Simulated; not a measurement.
# I(V) of Li(100) / 1 layer LiCl / Li(100), part 2 of 2

Aim: the current through Li(100) / 1 layer LiCl / Li(100) against voltage, with the density solved under bias.

unnamed code; plane-wave DFT, PBE+D3(BJ), PAW files; relaxation of a short slab with its lowest layers held (the session's first sound run).

So far. Step 2 (Relaxing the junction's middle): One spacing between layers goes from 2.90 Å at the start to 1.97 Å. The largest force component on a free atom ends at 0.012 eV/Å, under the tolerance of 0.03, after 13 steps.

**3. Current against voltage**

Bulk layers are now laid under and over the relaxed middle, so that the leads repeat exactly. The density is solved on a 6×6 mesh with one point along the slab's normal, since vacuum closes the cell; the transmission takes a finer 16×16 mesh, because tunnelling weighs small parts of the zone. The current is taken at 300 K, and the energy step of 0.036 eV resolves that Fermi function; the density is filled with the wider smearing of 0.1 eV, which the coarser mesh needs. The outer part of each lead acts as a reservoir.

This step: plane-wave DFT, PBE, PAW files; density and current solved under bias between two reservoirs (Landauer), middle relaxed in a short slab, bulk layers laid on.

System of this step: Li(100) / 1 layer LiCl / Li(100). The cell holds 29 atoms: 28 Li and 1 Cl. Its edges and angles: a = 3.510 Å, b = 3.510 Å, c = 61.999 Å, α = 90.0°, β = 90.0°, γ = 90.0°. It derives from LiCl and Li. Regions: left lead, 14 atoms (14 Li); barrier, 2 atoms (1 Cl and 1 Li); right lead, 13 atoms (13 Li). Vacuum lies along c.

File input.yaml:

```yaml
crystal:
  lattice:
    - [3.51, 0.0, 0.0]
    - [0.0, 3.51, 0.0]
    - [0.0, 0.0, 61.9988194737]
  atoms:
    - { symbol: Li, position: [0.5, 0.5, 0.1129053756] }
    - { symbol: Li, position: [0.0, 0.0, 0.1412123662] }
    - { symbol: Li, position: [0.5, 0.5, 0.1695193568] }
    - { symbol: Li, position: [0.0, 0.0, 0.1978263474] }
    - { symbol: Li, position: [0.5, 0.5, 0.226133338] }
    - { symbol: Li, position: [0.0, 0.0, 0.2544403286] }
    - { symbol: Li, position: [0.5, 0.5, 0.2827473192] }
    - { symbol: Li, position: [0.0, 0.0, 0.3110543098] }
    - { symbol: Li, position: [0.5, 0.5, 0.3393613004] }
    - { symbol: Li, position: [0.0, 0.0, 0.367668291] }
    - { symbol: Li, position: [0.5, 0.5, 0.3959752816] }
    - { symbol: Li, position: [0.0, 0.0, 0.4242822722] }
    - { symbol: Li, position: [0.5, 0.5, 0.4466233248] }
    - { symbol: Li, position: [0.0, 0.0, 0.4736106158] }
    - { symbol: Cl, position: [0.0, 0.0, 0.5117212708] }
    - { symbol: Li, position: [0.5, 0.5, 0.5189638157] }
    - { symbol: Li, position: [0.0, 0.0, 0.5506998719] }
    - { symbol: Li, position: [0.5, 0.5, 0.5757177278] }
    - { symbol: Li, position: [0.0, 0.0, 0.6040247184] }
    - { symbol: Li, position: [0.5, 0.5, 0.632331709] }
    - { symbol: Li, position: [0.0, 0.0, 0.6606386996] }
    - { symbol: Li, position: [0.5, 0.5, 0.6889456902] }
    - { symbol: Li, position: [0.0, 0.0, 0.7172526808] }
    - { symbol: Li, position: [0.5, 0.5, 0.7455596714] }
    - { symbol: Li, position: [0.0, 0.0, 0.773866662] }
    - { symbol: Li, position: [0.5, 0.5, 0.8021736526] }
    - { symbol: Li, position: [0.0, 0.0, 0.8304806432] }
    - { symbol: Li, position: [0.5, 0.5, 0.8587876338] }
    - { symbol: Li, position: [0.0, 0.0, 0.8870946244] }
kpoints:
  mp_grid: { grid: [6, 6, 1] }
hamiltonian:
  xc: pbe
scf:
  occupations: { method: fermi_dirac, width: 0.1 }
  max_iter: 80
output:
  current_voltage:
    leads: [[4, 6], [23, 25]]
    bias: [0.25, 0.5, 1.0]
    kmesh: [16, 16]
    de: 0.036
    electrode_ends: [13, 16]
  write_potential: true
  write_density: true
  volumetric_format: npy
  elf: true
```

The run is started by

```console
$ dft run input.yaml --threads 8 --pin off --max-ram 14336MiB --backend cpu --events-out ev --progress --plain --runs-dir out
```

Numbers of over 12 decimals in the logs are rounded to 6 here.

Log:

```text
[...]
Crystal: 29 atoms, lattice volume = 763.832 Å³
Basis set: ecut = 420 eV, 14915 PW (Γ)
Bands: 75, of which v1, the nominal top of the filled ones, is band 46 counted from 1 (45 counted from 0)
Symmetry: 8 space group operations
[...]
k-points: 10 of 36
[...]
SCF iter   1: F=—  HF=-6813.604093 eV  |F-HF|=—  |Δ(HF+E_count)|=         —  Δρ=3.42e-3  dr2=4.48e1  ethr=1.77e-3  ⟨swp⟩=13.0  Hψ=5134  notcnv=0  defer=55
[...]
SCF iter   8: F=-6813.394286 eV  HF=-6813.394286 eV  |F-HF|=4.04e-9  |Δ(HF+E_count)|=   1.59e-8  Δρ=5.92e-7  dr2=9.54e-9  ethr=1.10e-10  ⟨swp⟩=18.8  Hψ=3119  notcnv=0
SCF 1 converged in 8 iterations: F = -6813.394286 eV  dr2 = 9.54e-9
[...]
bias +0 V, iteration  1: dr2 1.43e-3 eV, mean Fermi level 0.3558 eV
bias +0 V, iteration  2: dr2 1.14e-4 eV, mean Fermi level 0.3586 eV
bias +0 V, iteration  3: dr2 5.52e-6 eV, mean Fermi level 0.3589 eV
bias +0 V, iteration  4: dr2 6.90e-7 eV, mean Fermi level 0.3592 eV
bias +0 V, iteration  5: dr2 1.74e-7 eV, mean Fermi level 0.3593 eV
bias +0 V, iteration  6: dr2 9.74e-9 eV, mean Fermi level 0.3593 eV
bias +0.25 V, iteration  1: dr2 2.80e1 eV, mean Fermi level 0.3600 eV
bias +0.25 V, iteration  2: dr2 7.06e-1 eV, mean Fermi level 0.3573 eV
bias +0.25 V, iteration  3: dr2 7.13e-3 eV, mean Fermi level 0.3590 eV
bias +0.25 V, iteration  4: dr2 1.11e-4 eV, mean Fermi level 0.3587 eV
bias +0.25 V, iteration  5: dr2 4.80e-6 eV, mean Fermi level 0.3587 eV
bias +0.25 V, iteration  6: dr2 8.25e-7 eV, mean Fermi level 0.3587 eV
bias +0.25 V, iteration  7: dr2 1.60e-7 eV, mean Fermi level 0.3587 eV
bias +0.25 V, iteration  8: dr2 3.30e-8 eV, mean Fermi level 0.3587 eV
bias +0.5 V, iteration  1: dr2 3.84e-2 eV, mean Fermi level 0.3584 eV
bias +0.5 V, iteration  2: dr2 2.78e-4 eV, mean Fermi level 0.3582 eV
bias +0.5 V, iteration  3: dr2 9.31e-6 eV, mean Fermi level 0.3582 eV
bias +0.5 V, iteration  4: dr2 3.97e-7 eV, mean Fermi level 0.3581 eV
bias +0.5 V, iteration  5: dr2 3.55e-8 eV, mean Fermi level 0.3581 eV
bias +1 V, iteration  1: dr2 1.48e-1 eV, mean Fermi level 0.3573 eV
bias +1 V, iteration  2: dr2 1.25e-3 eV, mean Fermi level 0.3560 eV
bias +1 V, iteration  3: dr2 7.30e-5 eV, mean Fermi level 0.3561 eV
bias +1 V, iteration  4: dr2 2.48e-5 eV, mean Fermi level 0.3560 eV
bias +1 V, iteration  5: dr2 1.31e-6 eV, mean Fermi level 0.3560 eV
bias +1 V, iteration  6: dr2 5.50e-7 eV, mean Fermi level 0.3560 eV
bias +1 V, iteration  7: dr2 8.27e-8 eV, mean Fermi level 0.3560 eV
transmission: 166 of 1575 steps passed
transmission: 315 of 1575 steps passed
[...]
transmission: 1575 of 1575 steps passed
[...]
SCF converged after 8 iterations
Free energy (F): -6813.394286 eV
[...]
Internal energy: -6812.958569 eV  (E = F + TS)
E sigma→0 (E₀):  -6813.176428 eV
Entropy (-TS):   -0.435717 eV (-15.025 meV/atom)
Fermi energy:    0.357433 eV
[...]
--- Band table (eV; the first three rows and the last of 10) ---
  k-point 0: bands = [... 42 lower, -1.5821, -1.3846, -1.0255, -0.7741, -0.3980, -0.1094, 0.2960, 0.6019, ... 25 higher]
  k-point 1: bands = [... 42 lower, -1.3279, -1.1397, -0.7765, -0.5357, -0.1581, 0.1202, 0.5224, 0.8190, ... 25 higher]
  k-point 2: bands = [... 42 lower, -0.6034, -0.4543, -0.0988, 0.0819, 0.4313, 0.6104, 0.9286, 1.0358, ... 25 higher]
  k-point 9: bands = [... 42 lower, 1.1205, 1.1205, 1.4201, 1.4201, 1.5257, 1.5257, 1.9190, 1.9190, ... 25 higher]
--- Current–voltage curve ---
  leads      : [4, 6] from 7.00 to 26.31 and [23, 25] from 35.69 to 55.00 Å, reservoirs outside 19.28 and 42.71
  electrodes : end at 29.36 and 34.14 Å
  density    : 120 bands, filled at a thermal energy of 1.000e-1 eV; current at 300 K
  bias (V)   current (A)   every other point   every other energy   edges, levels   drop (V)   electrons moved   misfit (meV)   iterations
        +0      0.0000e0            0.0000e0             0.0000e0        0.0000e0     +0.000            0.00e0           19.6   6
     +0.25     4.2174e-6           3.8640e-6            4.2100e-6      1.8822e-10     +0.198           4.88e-3           27.9   8
      +0.5     7.6413e-6           7.6340e-6            7.6543e-6      1.8694e-10     +0.414           9.83e-3           32.6   5
        +1     1.0623e-5           1.2066e-5            1.0614e-5       4.5554e-9     +0.858           1.99e-2           46.9   7
  At 0 V the conductance is 1.7646e-5 S, 1.4323e14 S/m².
```

Wall time 6.8 min (8 threads of Arm Neoverse V1, shared host); peak memory 3.6 GiB.

This run has no spin polarisation although its electron count is odd.

Numbers from this step:

```yaml
free_energy: -6813.3943 eV
energy_at_zero_smearing: -6813.1764 eV
fermi_energy: 0.3574 eV
conductance_at_0_v: 1.43e14 S/m²
conductance_at_0_v_per_cell: 0.2277 G₀
current_at_0p25_v: 4.22e-6 A
voltage_drop_at_0p25_v: 0.1980 V
current_at_0p5_v: 7.64e-6 A
voltage_drop_at_0p5_v: 0.4136 V
current_at_1_v: 1.06e-5 A
voltage_drop_at_1_v: 0.8582 V
cell_area: 12.32 Å²
i_v_at_the_lowest_positive_bias_per_cell: 0.2177 G₀
```

Cell area 12.320 Å². The current through one cell, I by bias:

| bias (V) | current through one cell, I (μA) |
| --- | --- |
| 0.000 | 0 |
| 0.250 | 4.22 |
| 0.500 | 7.64 |
| 1.000 | 10.6 |

Curves for up to five of the biases; the window between the two Fermi levels is ±V/2. The transmission per spin, zone mean by energy, zero at the mean Fermi level; read off at these points:

| energy (eV) | 0 V | 0.25 V | 0.5 V | 1 V |
| --- | --- | --- | --- | --- |
| -0.792 | - | - | - | 0.0671 |
| -0.720 | - | - | - | 0.0713 |
| -0.648 | - | - | - | 0.0805 |
| -0.540 | - | - | 0.129 | 0.0938 |
| -0.468 | - | - | 0.125 | 0.109 |
| -0.396 | - | 0.139 | 0.130 | 0.113 |
| -0.324 | - | 0.172 | 0.142 | 0.133 |
| -0.252 | 0.193 | 0.163 | 0.150 | 0.138 |
| -0.144 | 0.211 | 0.191 | 0.166 | 0.158 |
| -0.072 | 0.215 | 0.217 | 0.192 | 0.150 |
| -0.036 | 0.215 | 0.216 | 0.201 | 0.153 |
| 0.000 | 0.208 | 0.220 | 0.195 | 0.157 |
| 0.072 | 0.245 | 0.231 | 0.224 | 0.139 |
| 0.144 | 0.250 | 0.254 | 0.213 | 0.150 |
| 0.252 | 0.265 | 0.237 | 0.203 | 0.149 |
| 0.324 | - | 0.228 | 0.194 | 0.137 |
| 0.396 | - | 0.243 | 0.180 | 0.120 |
| 0.468 | - | - | 0.190 | 0.132 |
| 0.540 | - | - | 0.173 | 0.129 |
| 0.648 | - | - | - | 0.146 |
| 0.720 | - | - | - | 0.139 |
| 0.792 | - | - | - | 0.136 |

Open channels of the leads at 0 V, zone mean against energy, zero at the Fermi level:

| energy (eV) | channels left | channels right |
| --- | --- | --- |
| -0.288 | 1.11 | 1.11 |
| -0.252 | 1.11 | 1.08 |
| -0.216 | 1.11 | 1.11 |
| -0.180 | 1.14 | 1.14 |
| -0.144 | 1.14 | 1.14 |
| -0.108 | 1.16 | 1.16 |
| -0.072 | 1.16 | 1.16 |
| -0.036 | 1.19 | 1.18 |
| 0.000 | 1.16 | 1.16 |
| 0.036 | 1.22 | 1.19 |
| 0.072 | 1.22 | 1.22 |
| 0.108 | 1.22 | 1.22 |
| 0.144 | 1.22 | 1.22 |
| 0.180 | 1.22 | 1.22 |
| 0.216 | 1.29 | 1.25 |
| 0.252 | 1.30 | 1.30 |
| 0.288 | 1.29 | 1.33 |

Hartree potential energy less that at 0 V, planar mean against z:

| z (Å) | 0.25 V (eV) | 0.5 V (eV) | 1 V (eV) |
| --- | --- | --- | --- |
| 2 | 0.0475 | 0.0958 | 0.193 |
| 4 | 0.0960 | 0.193 | 0.387 |
| 6 | 0.126 | 0.253 | 0.506 |
| 8 | 0.124 | 0.248 | 0.495 |
| 10 | 0.123 | 0.246 | 0.491 |
| 12 | 0.122 | 0.246 | 0.494 |
| 14 | 0.117 | 0.236 | 0.474 |
| 16 | 0.107 | 0.219 | 0.457 |
| 18 | 0.108 | 0.220 | 0.445 |
| 20 | 0.0998 | 0.209 | 0.430 |
| 22 | 0.0959 | 0.197 | 0.400 |
| 24 | 0.101 | 0.206 | 0.423 |
| 26 | 0.0893 | 0.178 | 0.363 |
| 28 | 0.0994 | 0.201 | 0.409 |
| 30 | 0.0683 | 0.145 | 0.320 |
| 32 | -0.0273 | -0.0496 | -0.0890 |
| 34 | -0.107 | -0.214 | -0.447 |
| 36 | -0.106 | -0.215 | -0.429 |
| 38 | -0.0980 | -0.206 | -0.426 |
| 40 | -0.103 | -0.219 | -0.457 |
| 42 | -0.0960 | -0.202 | -0.423 |
| 44 | -0.0987 | -0.205 | -0.434 |
| 46 | -0.112 | -0.226 | -0.463 |
| 48 | -0.119 | -0.240 | -0.489 |
| 50 | -0.122 | -0.245 | -0.490 |
| 52 | -0.126 | -0.252 | -0.506 |
| 54 | -0.124 | -0.248 | -0.497 |
| 56 | -0.130 | -0.261 | -0.520 |
| 58 | -0.0998 | -0.200 | -0.399 |
| 60 | -0.0517 | -0.104 | -0.206 |

Valence density in the ca plane at fractional y = 0.000, with atoms of Li and Cl within 0.2 Å of it. It is the smooth field of the valence electrons, not physical close to the nuclei.

Values in e/Å³, 5 rows by 16 columns, each cell a mean:
```
1.6 0.1 0.0 0.8 0.9 0.1 0.7 1.0 0.6 1.4 0.4 1.3 0.4 0.1 0.5 1.2
0.1 0.0 0.1 0.1 0.1 0.1 0.1 0.0 0.1 0.4 0.1 0.0 0.1 0.1 0.1 0.1
0.1 0.0 0.0 0.1 0.1 0.1 0.1 0.0 0.0 0.1 0.0 0.0 0.1 0.1 0.1 0.1
0.1 0.0 0.0 0.1 0.1 0.1 0.1 0.1 0.2 0.7 0.2 0.1 0.1 0.1 0.1 0.1
3.1 0.1 0.0 1.6 1.7 0.1 1.3 2.0 0.8 1.3 0.5 2.4 0.8 0.1 0.9 2.4
```
Columns run along c (16.0 Å, from fractional 0.36 to 0.62 of the cell), rows up along a (3.5 Å). Atoms in or near the plane, at fractional coordinates: Li at (0.37, 0.00), Li at (0.42, 0.00), Li at (0.47, 0.00), Cl at (0.51, 0.00), Li at (0.55, 0.00), Li at (0.60, 0.00).

ELF in the ca plane at fractional y = 0.000, with atoms of Li and Cl within 0.2 Å of it. It is the smooth field of the valence electrons, not physical close to the nuclei.

Values in units of 1e-1, 5 rows by 16 columns, each cell a mean:
```
4.8 2.4 5.0 2.7 2.8 5.6 2.8 3.0 7.4 7.5 6.1 3.4 2.4 5.6 2.3 3.5
3.1 5.2 6.2 4.2 4.1 7.0 5.2 1.2 3.7 6.3 2.9 2.1 5.1 6.2 4.2 3.6
6.3 6.2 6.5 6.8 6.5 7.2 7.6 2.9 0.7 1.5 1.0 4.7 7.2 6.3 6.2 6.4
1.6 4.3 6.0 2.7 2.7 6.8 3.6 0.8 5.2 7.8 4.1 1.2 3.7 6.1 2.9 2.1
7.3 2.1 4.7 3.9 3.9 5.2 3.6 4.4 7.7 6.4 6.4 5.1 2.9 5.4 3.0 5.2
```
Columns run along c (16.0 Å, from fractional 0.36 to 0.62 of the cell), rows up along a (3.5 Å). Atoms in or near the plane, at fractional coordinates: Li at (0.37, 0.00), Li at (0.42, 0.00), Li at (0.47, 0.00), Cl at (0.51, 0.00), Li at (0.55, 0.00), Li at (0.60, 0.00).

Electrostatic potential energy in the ca plane at fractional y = 0.000, with atoms of Li and Cl within 0.2 Å of it. With pseudopotentials it is smooth inside the atoms' cores, unlike the true potential.

Values in eV, 5 rows by 16 columns, each cell a mean:
```
-19  -1   2 -11 -11   2 -10 -13  -9 -33  -5 -15  -7   2  -8 -15
  1   2   3   1   1   3   1   0   1  -3   1   0   2   3   2   1
  3   3   3   3   3   3   3   2   2   1   2   2   3   3   3   3
 -2   2   3   0  -1   3   0  -2  -1  -9   0  -2   0   3   0  -1
-26  -2   2 -16 -16   2 -14 -19 -13 -37  -8 -21 -11   2 -11 -20
```
Columns run along c (16.0 Å, from fractional 0.36 to 0.62 of the cell; values clipped at the 3rd and 97th percentile), rows up along a (3.5 Å). Atoms in or near the plane, at fractional coordinates: Li at (0.37, 0.00), Li at (0.42, 0.00), Li at (0.47, 0.00), Cl at (0.51, 0.00), Li at (0.55, 0.00), Li at (0.60, 0.00).

The biased cycles converged, and the potential of a lead differs from one period to the next by at most 47 meV, within some hundredths of an eV as wanted.

By hand: at 1 V the transmission averages 0.137 per spin between −V/2 and V/2, so I ≈ G0 T V = 7.748×10⁻⁵ S × 0.137 × 1 V = 1.1e-5 A, against 1.1e-5 A from the program's sum.

**4. Slope of the curve**

This step: plane-wave DFT, PBE, PAW files; density and current solved under bias between two reservoirs (Landauer), differences of the sweep.

Table of dI/dV by differences by bias:

| bias (V) | dI/dV by differences (G0 a cell) |
| --- | --- |
| 0.125 | 0.218 |
| 0.375 | 0.177 |
| 0.750 | 0.0770 |

**5. Results**

```
conductance at 0 V        : 1.4e14 S/m²
current density at 0.25 V : 3.42e13 A/m²
current density at 0.5 V  : 6.20e13 A/m²
current density at 1 V    : 8.62e13 A/m²
voltage drop at 1 V       : 0.858 V
```

What this shows: The junction passes 8.6e13 A/m² at 1 V and has a conductance of 1.4e14 S/m² at 0 V. With 0.23 G0 per surface cell the junction lies between tunnelling and contact. 85.8 % of the bias falls between the cuts in the two leads at 1 V, the rest at the reservoirs. I/V changes by a factor of 0.63 from 0.25 to 1 V: the curve is sublinear. On every other k-point the current differs by up to 14 % (at 1 V), so the mesh isn't converged. So thin a layer is no tunnel barrier yet. The LiCl is strained by -3.2 % in plane.

[Logs are printed without paths, hosts, clocks, repeated set-up lines and the standing remarks that a program may print on its own settings, such as how far it seeks lower states.]

[Hosts, paths, dates, database ids (printed as entryN), source tags and the programs' standing remarks are cut or masked in the printed files.]
